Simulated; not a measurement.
# Au(111) / 4.5 Å vacuum / Re(0001) under bias, part 2 of 2

Wanted: I(V), the biased transmission and the potential profile of Au(111) / 4.5 Å vacuum / Re(0001).

unnamed code; plane-wave DFT, LDA, PAW files; density and current solved under bias between two reservoirs (Landauer), atoms on ideal sites; PAW set soft_1 (the session's first sound run).

So far. Step 2 (Current against voltage): The biased cycles converged, and the potential of a lead differs from one period to the next by at most 90 meV, more than the few hundredths of an eV wanted.

## Step 4: The same junction, with changed settings: output.current_voltage.de = 0.035

The run is repeated with changed settings as a check of sensitivity.

This step: plane-wave DFT, LDA, PAW files; density and current solved under bias between two reservoirs (Landauer), atoms on ideal sites; changed: output.current_voltage.de = 0.035; PAW set soft_1.

input.yaml reads:

```yaml
crystal:
  lattice:
    - [2.8837582304, 0.0, 0.0]
    - [-1.4418791152, 2.4974078859, 0.0]
    - [0.0, 0.0, 64.5194799194]
  atoms:
    - { symbol: Au, position: [0.0, 0.0, 0.1084943649] }
    - { symbol: Au, position: [0.3333333333, 0.6666666667, 0.1449884399] }
    - { symbol: Au, position: [0.6666666667, 0.3333333333, 0.1814825148] }
    - { symbol: Au, position: [0.0, 0.0, 0.2179765898] }
    - { symbol: Au, position: [0.3333333333, 0.6666666667, 0.2544706647] }
    - { symbol: Au, position: [0.6666666667, 0.3333333333, 0.2909647396] }
    - { symbol: Au, position: [0.0, 0.0, 0.3274588146] }
    - { symbol: Au, position: [0.3333333333, 0.6666666667, 0.3639528895] }
    - { symbol: Au, position: [0.6666666667, 0.3333333333, 0.4004469645] }
    - { symbol: Au, position: [0.0, 0.0, 0.4369410394] }
    - { symbol: Au, position: [0.3333333333, 0.6666666667, 0.4734351143] }
    - { symbol: Re, position: [0.3333333333, 0.6666666667, 0.5431814918] }
    - { symbol: Re, position: [0.6666666667, 0.3333333333, 0.574847323] }
    - { symbol: Re, position: [0.3333333333, 0.6666666667, 0.6065131542] }
    - { symbol: Re, position: [0.6666666667, 0.3333333333, 0.6381789854] }
    - { symbol: Re, position: [0.3333333333, 0.6666666667, 0.6698448166] }
    - { symbol: Re, position: [0.6666666667, 0.3333333333, 0.7015106478] }
    - { symbol: Re, position: [0.3333333333, 0.6666666667, 0.733176479] }
    - { symbol: Re, position: [0.6666666667, 0.3333333333, 0.7648423102] }
    - { symbol: Re, position: [0.3333333333, 0.6666666667, 0.7965081414] }
    - { symbol: Re, position: [0.6666666667, 0.3333333333, 0.8281739727] }
    - { symbol: Re, position: [0.3333333333, 0.6666666667, 0.8598398039] }
    - { symbol: Re, position: [0.6666666667, 0.3333333333, 0.8915056351] }
kpoints:
  mp_grid: { grid: [8, 8, 1] }
hamiltonian:
  xc: lda
  pseudopotentials: { kind: paw, paw: { folder: soft_1 }, xc_functional: pbe }
scf:
  occupations: { method: fermi_dirac, width: 0.1 }
  max_iter: 80
output:
  current_voltage:
    leads: [[4, 5], [16, 18]]
    bias: [0.8, -0.8, 1.6, -1.6]
    kmesh: [18, 18]
    de: 0.035
    electrode_ends: [10, 11]
  write_potential: true
  write_density: true
  volumetric_format: npy
```

Run with:

```console
> dft run input.yaml --threads 4 --pin off --max-ram 15360MiB --backend cpu --events-out ev --progress --plain --runs-dir out
```

Numbers of over 12 decimals in the logs are rounded to 6 here.

Log:

```text
[...]
Crystal: 23 atoms, lattice volume = 464.664 Å³
Basis set: ecut = 420 eV, 9083 PW (Γ)
Bands: 234, of which v1, the nominal top of the filled ones, is band 195 counted from 1 (194 counted from 0)
Symmetry: 6 space group operations
[...]
k-points: 10 of 64 (time reversal used)
[...]
SCF iter   1: F=—  HF=-268857.900885 eV  |F-HF|=—  |Δ(HF+E_count)|=         —  Δρ=1.46e-1  dr2=2.18e4  ethr=3.10e-3  ⟨swp⟩=6.9  Hψ=8820  notcnv=0  defer=18
[...]
SCF iter  13: F=-268826.973564 eV  HF=-268826.973564 eV  |F-HF|=2.91e-8  |Δ(HF+E_count)|=   7.70e-8  Δρ=2.07e-6  dr2=4.14e-8  ethr=2.57e-11  ⟨swp⟩=12.8  Hψ=8452  notcnv=0
SCF 1 converged in 13 iterations: F = -268826.973564 eV  dr2 = 4.14e-8
[...]
bias +0 V, iteration  1: dr2 1.31e-1 eV, mean Fermi level 16.0518 eV
bias +0 V, iteration  2: dr2 1.77e-3 eV, mean Fermi level 16.0487 eV
bias +0 V, iteration  3: dr2 6.54e-4 eV, mean Fermi level 16.0527 eV
bias +0 V, iteration  4: dr2 1.05e-4 eV, mean Fermi level 16.0523 eV
bias +0 V, iteration  5: dr2 1.06e-5 eV, mean Fermi level 16.0522 eV
bias +0 V, iteration  6: dr2 1.01e-6 eV, mean Fermi level 16.0521 eV
bias +0 V, iteration  7: dr2 1.10e-7 eV, mean Fermi level 16.0521 eV
bias +0 V, iteration  8: dr2 6.01e-9 eV, mean Fermi level 16.0521 eV
bias +0.8 V, iteration  1: dr2 4.09e2 eV, mean Fermi level 16.2855 eV
bias +0.8 V, iteration  2: dr2 1.31e2 eV, mean Fermi level 16.1422 eV
bias +0.8 V, iteration  3: dr2 5.12e-1 eV, mean Fermi level 16.0445 eV
bias +0.8 V, iteration  4: dr2 7.11e-2 eV, mean Fermi level 16.0453 eV
bias +0.8 V, iteration  5: dr2 8.79e-3 eV, mean Fermi level 16.0461 eV
bias +0.8 V, iteration  6: dr2 7.44e-4 eV, mean Fermi level 16.0465 eV
bias +0.8 V, iteration  7: dr2 1.82e-3 eV, mean Fermi level 16.0465 eV
bias +0.8 V, iteration  8: dr2 6.15e-5 eV, mean Fermi level 16.0465 eV
bias +0.8 V, iteration  9: dr2 1.88e-5 eV, mean Fermi level 16.0466 eV
bias +0.8 V, iteration 10: dr2 1.16e-6 eV, mean Fermi level 16.0466 eV
bias +0.8 V, iteration 11: dr2 1.36e-7 eV, mean Fermi level 16.0466 eV
bias +0.8 V, iteration 12: dr2 1.03e-8 eV, mean Fermi level 16.0466 eV
bias -0.8 V, iteration  1: dr2 9.37e-2 eV, mean Fermi level 16.0528 eV
bias -0.8 V, iteration  2: dr2 1.76e-2 eV, mean Fermi level 16.0513 eV
bias -0.8 V, iteration  3: dr2 3.71e-3 eV, mean Fermi level 16.0503 eV
bias -0.8 V, iteration  4: dr2 1.99e-4 eV, mean Fermi level 16.0500 eV
bias -0.8 V, iteration  5: dr2 4.14e-5 eV, mean Fermi level 16.0502 eV
bias -0.8 V, iteration  6: dr2 1.04e-5 eV, mean Fermi level 16.0501 eV
bias -0.8 V, iteration  7: dr2 7.85e-8 eV, mean Fermi level 16.0501 eV
bias +1.6 V, iteration  1: dr2 2.27e0 eV, mean Fermi level 16.0411 eV
bias +1.6 V, iteration  2: dr2 8.88e-2 eV, mean Fermi level 16.0407 eV
bias +1.6 V, iteration  3: dr2 2.53e-2 eV, mean Fermi level 16.0378 eV
bias +1.6 V, iteration  4: dr2 7.85e-3 eV, mean Fermi level 16.0397 eV
bias +1.6 V, iteration  5: dr2 1.24e-3 eV, mean Fermi level 16.0390 eV
bias +1.6 V, iteration  6: dr2 4.51e-4 eV, mean Fermi level 16.0388 eV
bias +1.6 V, iteration  7: dr2 6.23e-5 eV, mean Fermi level 16.0389 eV
bias +1.6 V, iteration  8: dr2 3.30e-6 eV, mean Fermi level 16.0388 eV
bias +1.6 V, iteration  9: dr2 6.33e-7 eV, mean Fermi level 16.0388 eV
bias +1.6 V, iteration 10: dr2 1.32e-7 eV, mean Fermi level 16.0388 eV
bias +1.6 V, iteration 11: dr2 1.17e-8 eV, mean Fermi level 16.0388 eV
bias -1.6 V, iteration  1: dr2 5.11e-1 eV, mean Fermi level 16.0586 eV
bias -1.6 V, iteration  2: dr2 1.62e-1 eV, mean Fermi level 16.0520 eV
bias -1.6 V, iteration  3: dr2 2.27e-2 eV, mean Fermi level 16.0480 eV
bias -1.6 V, iteration  4: dr2 1.30e-2 eV, mean Fermi level 16.0494 eV
bias -1.6 V, iteration  5: dr2 8.99e-4 eV, mean Fermi level 16.0484 eV
bias -1.6 V, iteration  6: dr2 8.09e-5 eV, mean Fermi level 16.0479 eV
bias -1.6 V, iteration  7: dr2 1.03e-5 eV, mean Fermi level 16.0480 eV
bias -1.6 V, iteration  8: dr2 7.28e-6 eV, mean Fermi level 16.0481 eV
bias -1.6 V, iteration  9: dr2 1.46e-7 eV, mean Fermi level 16.0481 eV
bias -1.6 V, iteration 10: dr2 2.89e-8 eV, mean Fermi level 16.0481 eV
transmission: 137 of 1369 steps passed
transmission: 274 of 1369 steps passed
[...]
transmission: 1480 of 1480 steps passed
[...]
SCF converged after 13 iterations
Free energy (F): -268826.973564 eV
[...]
Internal energy: -268826.344335 eV  (E = F + TS)
E sigma→0 (E₀):  -268826.658950 eV
Entropy (-TS):   -0.629230 eV (-27.358 meV/atom)
Fermi energy:    16.045835 eV
[...]
--- Band table (eV; the first three rows and the last of 10) ---
  k-point 0: bands = [... 191 lower, 14.7737, 14.7737, 15.0268, 15.0436, 15.0436, 15.1644, 15.1909, 15.1909, ... 35 higher]
  k-point 1: bands = [... 191 lower, 14.8118, 14.8703, 14.8990, 14.9157, 14.9495, 15.1866, 15.2109, 15.5020, ... 35 higher]
  k-point 2: bands = [... 191 lower, 15.1613, 15.1836, 15.3282, 15.4203, 15.5542, 15.6545, 15.8995, 15.9269, ... 35 higher]
  k-point 9: bands = [... 191 lower, 17.7208, 17.9148, 17.9258, 18.0877, 18.1230, 18.1663, 18.2173, 18.3762, ... 35 higher]
--- Current–voltage curve ---
[...]
electrodes : end at 30.55 and 35.05 Å
  density    : 258 bands, filled at a thermal energy of 1.000e-1 eV; current at 300 K
[...]
-0.8    -6.5571e-6          -7.1039e-6           -6.5597e-6       8.8471e-9     -0.737          -1.14e-2           52.5   7
[...]
-1.6    -1.3826e-5          -1.3465e-5           -1.3819e-5       6.4055e-9     -1.477          -2.02e-2           80.3   10
  At 0 V the conductance is 6.3542e-6 S, 8.8229e13 S/m².
```

Wall time 18 min (4 threads of Arm Neoverse V1, shared host); peak memory 2.9 GiB; 57 min of CPU time.

This step gave:

* current at 0.8 V: 6.25e-6 A
* current at -0.8 V: -6.56e-6 A
* I/V at the lowest positive bias, per cell: 0.1008 G₀

Cell area 7.202 Å². Table of current through one cell, I by bias:

```csv
bias (V),"current through one cell, I (μA)"
-1.60,-13.8
-0.80,-6.56
0.00,0
0.80,6.25
1.60,14.8
```

Curves for up to five of the biases; the window between the two Fermi levels is ±V/2. Transmission per spin, zone mean against energy, zero at the mean Fermi level; read off at these points:

```csv
energy (eV),0 V,0.8 V,-0.8 V,1.6 V,-1.6 V
-1.085,-,-,-,0.106,0.0722
-0.980,-,-,-,0.0967,0.0822
-0.875,-,-,-,0.0787,0.0931
-0.770,-,-,-,0.0673,0.139
-0.665,-,0.103,0.108,0.0585,0.115
-0.525,-,0.103,0.170,0.0421,0.139
-0.420,-,0.0700,0.163,0.0533,0.101
-0.315,-,0.0772,0.149,0.0847,0.120
-0.210,0.119,0.0536,0.135,0.0913,0.164
-0.105,0.0675,0.0718,0.120,0.143,0.157
0.000,0.0936,0.0842,0.100,0.152,0.139
0.105,0.0669,0.0999,0.130,0.161,0.119
0.210,0.0646,0.143,0.0764,0.166,0.112
0.315,-,0.161,0.0463,0.149,0.0743
0.420,-,0.160,0.0629,0.133,0.0891
0.525,-,0.153,0.0522,0.167,0.0704
0.665,-,0.148,0.0982,0.158,0.0582
0.770,-,-,-,0.153,0.0781
0.875,-,-,-,0.182,0.0716
0.980,-,-,-,0.149,0.0797
1.085,-,-,-,0.132,0.122
```

Table of open channels of the leads at 0 V, zone mean by energy, zero at the Fermi level:

```csv
energy (eV),channels left,channels right
-0.280,0.769,1.49
-0.245,0.806,1.72
-0.210,0.806,1.68
-0.175,0.806,1.68
-0.140,0.806,1.66
-0.105,0.806,1.55
-0.070,0.806,1.51
-0.035,0.806,1.47
0.000,0.806,1.54
0.035,0.806,1.65
0.070,0.806,1.61
0.105,0.806,1.54
0.140,0.806,1.54
0.175,0.806,1.37
0.210,0.806,1.37
0.245,0.806,1.37
0.280,0.787,1.47
```

Table of Hartree potential energy less that at 0 V, planar mean by z:

```
z (Å)  0.8 V (eV)  -0.8 V (eV)  1.6 V (eV)  -1.6 V (eV)
    0     -0.0208       0.0127     -0.0443       0.0283
    5       0.347       -0.348       0.691       -0.697
   10       0.391       -0.393       0.779       -0.789
   15       0.374       -0.376       0.743       -0.757
   20       0.357       -0.359       0.708       -0.722
   25       0.356       -0.355       0.701       -0.712
   30       0.336       -0.330       0.674       -0.619
   35      -0.357        0.346      -0.730        0.690
   40      -0.365        0.371      -0.754        0.735
   45      -0.383        0.382      -0.774        0.762
   50      -0.402        0.393      -0.807        0.787
   55      -0.406        0.398      -0.814        0.796
   60      -0.353        0.345      -0.709        0.691
```

The conductance at 0 V is unchanged within 0.05 %.

## Step 5: Summary of results

```json
{
 "conductance at 0 V": "8.8e13 S/m²",
 "current density at -1.6 V": "-1.92e14 A/m²",
 "current density at -0.8 V": "-9.10e13 A/m²",
 "current density at 0.8 V": "8.69e13 A/m²",
 "current density at 1.6 V": "2.06e14 A/m²",
 "voltage drop at 1.6 V": "1.47 V"
}
```

The junction passes 2.1e14 A/m² at 1.6 V and has a conductance of 8.8e13 S/m² at 0 V. With 0.082 G0 per surface cell the junction lies between tunnelling and contact. 92.1 % of the bias falls between the cuts in the two leads at 1.6 V, the rest at the reservoirs. From 0.8 to 1.6 V in size, I/V changes by a factor of 1.2 on the positive branch (superlinear) and 1.1 on the negative one (near linear). At ±1.6 V the two directions differ by 7.3 % (7.1 % on the half mesh), too little to show a rectification. The leads' potential fails to repeat by up to 90 meV, more than the few hundredths of an eV wanted. On every other k-point the current differs by up to 8.4 % (at -0.8 V), a sign, though no proof, that the mesh serves. Spin-orbit coupling is left out, which matters for Au and Re. Re(0001) is stretched by 4.5 % in plane to fit Au(111), at its own atomic volume.

[Logs are printed without paths, hosts, clocks, repeated set-up lines and the standing remarks that a program may print on its own settings, such as how far it seeks lower states.]

[Hosts, paths, dates, database ids (printed as entryN), source tags and the programs' standing remarks are cut or masked in the printed files.]
